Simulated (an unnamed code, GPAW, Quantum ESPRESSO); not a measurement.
# The valence band of CdS as photoemission sees it, part 7 of 8

Wanted: projected DOS of CdS, weighted into photoemission and X-ray emission spectra, at several levels of theory.

unnamed code, Quantum ESPRESSO 7.5 and GPAW 26.7.0; DFT, PBE, plane-wave PAW, default files, scalar-relativistic (the session's first sound run).

So far. Step 4 (The same cell in Quantum ESPRESSO): At this level the gap is 1.16 eV on the k-mesh of the self-consistent run, which can miss the band edges. Step 7 (Quantum ESPRESSO: bands): The path shows a direct gap of 1.16 eV (valence top at Γ, conduction bottom at Γ).

The database entry behind the starting cell differs from later determinations by our own check (about 0.35 % long), so it need not match the best structure at ambient conditions.

## Step 8: GPAW, plane waves

This step: DFT, PBE, PAW datasets of GPAW, plane waves, scalar-relativistic (GPAW 26.7.0).

GPAW, with its own PAW datasets and plane waves, is a further check on the main run's cell.

Input file run.py:

```python
import json
import numpy as np
from ase import Atoms
from ase.parallel import paropen
from gpaw import GPAW, PW, FermiDirac, Mixer, MixerDif, setup_paths

atoms = Atoms(['Cd', 'Cd', 'S', 'S'],
              cell=[[4.15, 0.0, 0.0], [-2.075, 3.594005, 0.0], [0.0, 0.0, 6.737]],
              scaled_positions=[[0.666667, 0.333333, 0.5], [0.333333, 0.666667, 0.0], [0.666667, 0.333333, 0.875], [0.333333, 0.666667, 0.375]],
              pbc=(True, True, True))
params = dict(mode=PW(420),
              xc='PBE',
              kpts={'size': (6, 6, 4), 'gamma': True},
              occupations=FermiDirac(0.02),
              nbands=-12,
              maxiter=200,
              txt='gs.txt')
atoms.calc = calc = GPAW(**params)
atoms.get_potential_energy()
ef = calc.get_fermi_level()
nk, ns = len(calc.get_ibz_k_points()), calc.get_number_of_spins()
out = dict(free=atoms.get_potential_energy(force_consistent=True), ef=ef, nel=calc.get_number_of_electrons(), cell=atoms.cell[:], frac=atoms.get_scaled_positions(wrap=False),
           eig=[[calc.get_eigenvalues(k, s) for k in range(nk)] for s in range(ns)], forces=atoms.get_forces(apply_constraint=False))
dense = calc.fixed_density(kpts={'size': (12, 12, 6), 'gamma': True}, txt='dos.txt')
out['eig_dense'] = [[dense.get_eigenvalues(k, s) for k in range(len(dense.get_ibz_k_points()))] for s in range(ns)]
dos = dense.dos(shift_fermi_level=False)
e = ef + np.arange(-28, 12, 0.05)
out['e'], out['dos'] = e - ef, dos.raw_dos(e, width=0.1)
kpts = [[0.0, 0.0, 0.0], [0.05, 0.0, 0.0], [0.1, 0.0, 0.0], [0.15, 0.0, 0.0], ..., [0.333333, 0.333333, 0.0]]  # list cut here
bands = calc.fixed_density(kpts=kpts, symmetry='off', txt='bands.txt', convergence={'bands': -3})
out['band_e'] = [[bands.get_eigenvalues(k, s) for k in range(len(kpts))] for s in range(ns)]
with paropen('out.json', 'w') as f:
    json.dump(out, f, default=lambda a: a.tolist())
```

Started as:

```bash
OMP_NUM_THREADS=1 mpirun -n 4 gpaw python run.py > run.log
```

Numbers of over 12 decimals in the logs are rounded to 6 here.

What it wrote:

```text
__  _  _
 | _ |_)|_||  |
 |__||  | ||/\| - 26.7.0

units:  Angstrom and eV
cores:  4
OpenMP: True

Versions:

Paths:

Git-hashes:

OMP_NUM_THREADS: 1

Environment variables:
  GPAW_CPUPY:          False
  GPAW_DEBUG:          False
  GPAW_MPI_BACKEND:    cgpaw
  GPAW_MPI_OPTIONS:    None
  GPAW_NO_C_EXTENSION: False
  GPAW_NO_GPU_MPI:     False
  GPAW_TRACE:          False
  GPAW_USE_GPUS:       False

Input parameters:
  mode=PW(ecut=420.0),
  kpts=MonkhorstPack(size=(6, 6, 4), gamma=True),
  maxiter=200,
  nbands=-12,
  occupations=Occupations(name='fermi-dirac', width=0.02, fixmagmom=False),
  xc=XC(name='PBE')

Diagonalizing LCAO Hamiltonian
Converting LCAO to pw mode

            S

            Cd
        S

        Cd

Atoms  # Å, Bohr magnetons
|   | symbol |         x |        y |        z |    initial magnetic moments |
|---|--------|-----------|----------|----------|-----------------------------|
| 0 |     Cd |  2.075002 | 1.198000 | 3.368500 | ( 0.0000,  0.0000,  0.0000) |
| 1 |     Cd | -0.000002 | 2.396005 | 0.000000 | ( 0.0000,  0.0000,  0.0000) |
| 2 |      S |  2.075002 | 1.198000 | 5.894875 | ( 0.0000,  0.0000,  0.0000) |
| 3 |      S | -0.000002 | 2.396005 | 2.526375 | ( 0.0000,  0.0000,  0.0000) |

Unit cell  # Å
| periodic |         x |        y |        z |  lengths |     angles |
|----------|-----------|----------|----------|----------|------------|
|      yes |  4.150000 | 0.000000 | 0.000000 | 4.150000 |  90.000000 |
|      yes | -2.075000 | 3.594005 | 0.000000 | 4.150000 |  90.000000 |
|      yes |  0.000000 | 0.000000 | 6.737000 | 6.737000 | 120.000003 |

Number of symmetries: 1
Symmetry operations  # r_c * U_cc + t_c -> r_c
|   | kind |            matrix            |
|---|------|------------------------------|
| 0 |  E   |  1, 0, 0,  0, 1, 0,  0, 0, 1 |

BZ-sampling:
  Number of BZ points: 144
  Number of IBZ points: 76

  Monkhorst-Pack size: [6, 6, 4]
  Monkhorst-Pack shift: [0.083333, 0.083333, 0.125]

K-points  # in reciprocal-cell coordinates
|     |                                coordinates |     weight |
|-----|--------------------------------------------|------------|
|   0 | (  0.00000000,   0.00000000,   0.00000000) | 0.00694444 |
|   1 | (  0.00000000,   0.00000000,   0.25000000) | 0.01388889 |
|   2 | (  0.00000000,   0.00000000,   0.50000000) | 0.00694444 |
|   3 | (  0.00000000,   0.16666667,  -0.25000000) | 0.01388889 |
|   4 | (  0.00000000,   0.16666667,   0.00000000) | 0.01388889 |
|   5 | (  0.00000000,   0.16666667,   0.25000000) | 0.01388889 |
|   6 | (  0.00000000,   0.16666667,   0.50000000) | 0.01388889 |
|   7 | (  0.00000000,   0.33333333,  -0.25000000) | 0.01388889 |
|   8 | (  0.00000000,   0.33333333,   0.00000000) | 0.01388889 |
|   9 | (  0.00000000,   0.33333333,   0.25000000) | 0.01388889 |
| ... |                                            |            |
|  75 | (  0.50000000,   0.50000000,   0.50000000) | 0.00694444 |

Plane wave coefficients: 1976
Cutoff: 420.0 eV

Spin-components: 1 (collinear spins)
Bands:           30
Projectors:      22
Spin-degeneracy: 2
Datatype:        complex128

  Storage: CPU
  Wave functions: 71_975_040 bytes (17_993_760 per core)
  Projectors: 57_580_032 bytes (14_395_008 per core)

Parallelization:
  kpt:    4
  domain: 1
  band:   1

Density:
  Valence electrons: 36.0
  Components: 1
  Grid points: [20 20 32]
  Charge: 0.0  # |e|

Potential:
  Grid points: [20 20 32]

species:
  Cd:
    name:    Cadmium
    Z:       48.0
    valence: 12
    core:    36
    charge:  0.0  # [|e|]
    file:    Cd.PBE.gz
    compensation charges:
      type: gauss
      rc: 0.38  # [Å]
      lmax: 2
    cutoffs:
      filter: 2.12  # [Å]
      core: 2.62  # [Å]
    projectors
    | kind |    occ | energy [eV] | rcut [Å] |
    |------|--------|-------------|----------|
    |   5s |  2.000 |      -5.655 |    1.191 |
    |   5p |  0.000 |      -1.186 |    1.228 |
    |   4d | 10.000 |     -11.739 |    1.164 |
    |    s |        |      21.556 |    1.191 |
    |    p |        |      26.026 |    1.228 |
    |    d |        |      15.473 |    1.164 |

    Using partial waves for Cd as LCAO basis

  S:
    name:    Sulfur
    Z:       16.0
    valence: 6
    core:    10
    charge:  0.0  # [|e|]
    file:    S.PBE.gz
    compensation charges:
      type: gauss
      rc: 0.24  # [Å]
      lmax: 2
    cutoffs:
      filter: 1.77  # [Å]
      core: 1.66  # [Å]
    projectors
    | kind |    occ | energy [eV] | rcut [Å] |
    |------|--------|-------------|----------|
    |   3s |  2.000 |     -17.254 |    0.974 |
    |   3p |  4.000 |      -7.008 |    0.979 |
    |    s |        |       9.957 |    0.974 |
    |    p |        |      20.203 |    0.979 |
    |    d |        |       0.000 |    0.900 |

    Using partial waves for S as LCAO basis

Reference energy: -326061.476468  # eV

eigensolver:
  PPCG
  Converge bands: occupied
  niter=2

density mixing:
  MSR1-Mixer
  Pratt-step length: 0.05
  Maximum mixing coefficient: 0.75
  Old densities: 10
  SVD Regularization: 0.005
  Good broyden scale: 1.0
  Trust region scale: 1.0
  Backstep threshold: 4.0
  History deletion threshold: 6.0
  Fourier metric: weight=20.0, sigma=0.015

occupation numbers:
  Fermi-Dirac:
    width: 0.0200  # eV

poisson solver:
  ecut: 3360.0  # eV

xc functional:
  name: PBE with 2 nearest neighbor stencil

convergence criteria:
- Maximum [total energy] change in last 3 cyles: 0.0005 eV / valence electron
- Maximum integral of absolute [dens]ity change: 0.0001 electrons / valence electron
- Maximum integral of absolute [eigenst]ate change: 4e-08 eV^2 / valence electron
maximum number of iterations: 200

SCF iterations
|iter     |      energy | eigst |  dens |
|---------|-------------|-------|-------|
|iter:   1|  -13.552135 | -0.52 |       |
|iter:   2|  -13.324698 | -2.18 | -1.12 |
|iter:   3|  -12.529239 | -1.36 | -1.16 |
|iter:   4|  -12.524838 | -3.28 | -1.73 |
|iter:   5|  -12.523908c| -3.67 | -2.16 |
|iter:   6|  -12.523987c| -5.02 | -2.91 |
|iter:   7|  -12.523999c| -6.29 | -3.49 |
|iter:   8|  -12.523999c| -7.35 | -4.44c|
|iter:   9|  -12.523999c| -7.56c| -4.70c|

Converged in 9 steps
Energy contributions relative to reference atoms: (reference = -326061.476468)

Energy contributions:
  Kinetic:          37.553863
  Coulomb:         -34.019787
  Zero:              0.356066
  External:          0.000000
  Xc:              -16.414141
  Entropy:          -0.000000
  Spinorbit:         0.000000
  ----------------------------
  Free energy:     -12.523999
  Extrapolated:    -12.523999

dipole moment: (-0.000008, -0.000017, -18.956228)  # |e|*Ang

Fermi level: 3.859
Eigenvalues  # (at kpt = [0.000, 0.000, 0.000])
| band index |      eig [eV] | occ [0-2] |
|------------|---------------|-----------|
|          0 |        -8.846 |     2.000 |
|        ... |               |           |
|         10 |        -3.652 |     2.000 |
|         11 |        -3.316 |     2.000 |
|         12 |        -0.883 |     2.000 |
|         13 |         2.701 |     2.000 |
|         14 |         2.701 |     2.000 |
|         15 |         3.421 |     2.000 |
|         16 |         3.466 |     2.000 |
|         17 |         3.466 |     2.000 |
|         18 |         4.642 |     0.000 |
|         19 |         6.237 |     0.000 |
|         20 |         9.890 |     0.000 |
|         21 |         9.890 |     0.000 |
|         22 |        10.216 |     0.000 |
|         23 |        10.995 |     0.000 |
|         24 |        10.995 |     0.000 |
|         25 |        11.130 |     0.000 |
|        ... |               |           |
|         29 |        15.015 |     0.000 |

Gap: 1.176 eV
Transition (v -> c):
  (s=0, k=0, n=17, [0.00, 0.00, 0.00]) -> (s=0, k=0, n=18, [0.00, 0.00, 0.00])
No difference between direct/indirect transitions

Forces  # eV/Ang
|        x |        y |        z |
|----------|----------|----------|
| -0.00004 |  0.00002 | -0.06693 |  # Cd   0
|  0.00004 | -0.00002 | -0.06645 |  # Cd   1
| -0.00003 |  0.00002 |  0.06609 |  # S    2
|  0.00003 | -0.00002 |  0.06608 |  # S    3

  Forces:  0.106  #

Max RSS: 440.344  # MiB
```

This step gave:

```
free energy                  : -12.52 eV
Fermi energy                 : 3.859 eV
gap on the path              : 1.176 eV
least direct gap on the path : 1.176 eV
valence top on path          : 0 eV
gap from the DOS mesh        : 1.176 eV
```

Electronic bands along the path, in eV, zero at the valence-band maximum; v1 is the highest filled band, c1 the lowest empty one:

```
    point     v4     v3     v2     v1    c1    c2    c3    c4
        Γ  -0.77  -0.04   0.00   0.00  1.18  2.77  6.42  6.42
  halfway  -1.92  -1.36  -0.50  -0.37  2.95  3.98  5.47  6.38
        M  -2.63  -1.86  -1.29  -0.73  3.68  3.88  5.10  6.35
  halfway  -2.67  -2.16  -1.44  -1.19  4.29  4.67  4.93  6.41
        K  -3.06  -1.84  -1.84  -1.60  4.64  5.05  5.05  7.14
  halfway  -2.36  -1.65  -0.66  -0.62  3.37  4.49  5.54  5.78
        Γ  -0.77  -0.04   0.00   0.00  1.18  2.77  6.42  6.42
  halfway  -0.66  -0.66  -0.12  -0.12  2.06  2.84  6.27  6.50
        A  -0.40  -0.40  -0.40  -0.40  2.82  2.82  6.15  6.15
  halfway  -1.32  -1.32  -0.89  -0.89  3.79  3.79  5.39  5.39
        L  -1.33  -1.33  -1.32  -1.32  3.46  3.46  5.37  5.37
  halfway  -1.94  -1.94  -1.17  -1.17  3.99  3.99  5.70  5.70
        H  -2.39  -2.39  -1.12  -1.12  4.37  4.37  6.08  6.08
  halfway  -1.34  -1.34  -1.18  -1.18  4.11  4.11  5.40  5.40
        A  -0.40  -0.40  -0.40  -0.40  2.82  2.82  6.15  6.15
jump to L  -1.33  -1.33  -1.32  -1.32  3.46  3.46  5.37  5.37
  halfway  -2.13  -1.71  -1.11  -0.92  3.31  3.90  5.56  5.61
        M  -2.63  -1.86  -1.29  -0.73  3.68  3.88  5.10  6.35
jump to H  -2.39  -2.39  -1.12  -1.12  4.37  4.37  6.08  6.08
  halfway  -2.87  -1.85  -1.47  -1.47  4.75  4.75  5.08  6.71
        K  -3.06  -1.84  -1.84  -1.60  4.64  5.05  5.05  7.14
```

The DOS has structure finer than the step of the table below, so its rows give means over 1 eV, whole bins alone (the curve runs from -13.5 to 7.99 eV). Peaks (eV: height): -11.8: 13.1, -7.5: 32.1, -7.2: 34.6, -3.9: 5.42, -1.2: 6.27, 5.4: 5.67, 6.9: 6.17.

Table of DOS by E, zero at the valence-band maximum; means over each step:

| E (eV) | DOS (states/eV/cell) |
| --- | --- |
| -13 | 4.2e-4 |
| -12 | 4.00 |
| -11 | 1.8e-4 |
| -10 | 0 |
| -9 | 0 |
| -8 | 3.45 |
| -7 | 16.5 |
| -6 | 0.0654 |
| -5 | 3.0e-4 |
| -4 | 2.33 |
| -3 | 1.61 |
| -2 | 3.03 |
| -1 | 4.41 |
| 0 | 0.626 |
| 1 | 0.00387 |
| 2 | 0.113 |
| 3 | 0.903 |
| 4 | 2.37 |
| 5 | 2.03 |
| 6 | 2.57 |
| 7 | 3.51 |

## Step 9: Another try

In this try the input is made faulty on purpose, to show what that does.

This step: DFT, PBE, plane-wave PAW, default files, scalar-relativistic; changed: scf.max_iter = 2.5 (unnamed code).

Input file input.yaml:

```yaml
crystal:
  lattice:
    - [4.15, 0.0, 0.0]
    - [-2.075, 3.5940054257, 0.0]
    - [0.0, 0.0, 6.737]
  atoms:
    - { symbol: Cd, position: [0.6666666667, 0.3333333333, 0.5] }
    - { symbol: Cd, position: [0.3333333333, 0.6666666667, 0.0] }
    - { symbol: S, position: [0.6666666667, 0.3333333333, 0.875] }
    - { symbol: S, position: [0.3333333333, 0.6666666667, 0.375] }
kpoints:
  mp_grid: { grid: [6, 6, 4] }
scf:
  occupations: { method: fermi_dirac, width: 0.02 }
  n_extra_bands: 12
  max_iter: 2.5
hamiltonian:
  xc: pbe
  pseudopotentials: { kind: paw }
output:
  forces: true
  stress: true
  dos:
    projected: true
    de: 0.05
    e_range: [-28, 12]
    nscf_kmesh: { grid: [12, 12, 8] }
```

Started as:

```bash
dft run input.yaml --threads 4 --pin off --max-ram 12288MiB --backend cpu --events-out ev --progress --plain --runs-dir out
```

What it wrote:

```text
Error: YAML parse error: error: line 16 column 13: invalid u64
  --> <input>:16:13
   |
14 |   occupations: { method: fermi_dirac, width: 0.02 }
15 |   n_extra_bands: 12
16 |   max_iter: 2.5
   |             ^ invalid u64
17 | hamiltonian:
18 |   xc: pbe
   |
```

Run time: 0.02 s. Hardware: 4 threads; peak memory 0.028 GiB.

The input was rejected at the start.

The program's message: “Error: YAML parse error: error: line 16 column 13: invalid u64”

The change that led to it: scf.max_iter = 2.5.

(Part 7 of 8 ends here.)

[Logs are printed without paths, hosts, clocks, repeated set-up lines and the standing remarks that a program may print on its own settings, such as how far it seeks lower states.]

[Hosts, paths, dates, database ids (printed as entryN), source tags and the programs' standing remarks are cut or masked in the printed files.]

[Maps of the electrostatic potential energy from the unnamed code leave out the sawtooth potential of an applied field or a dipole correction, so their vacuum need not be flat; work functions include it.]

[Peak lists hold at most the 14 tallest peaks of each spectrum; further lines can be left out.]
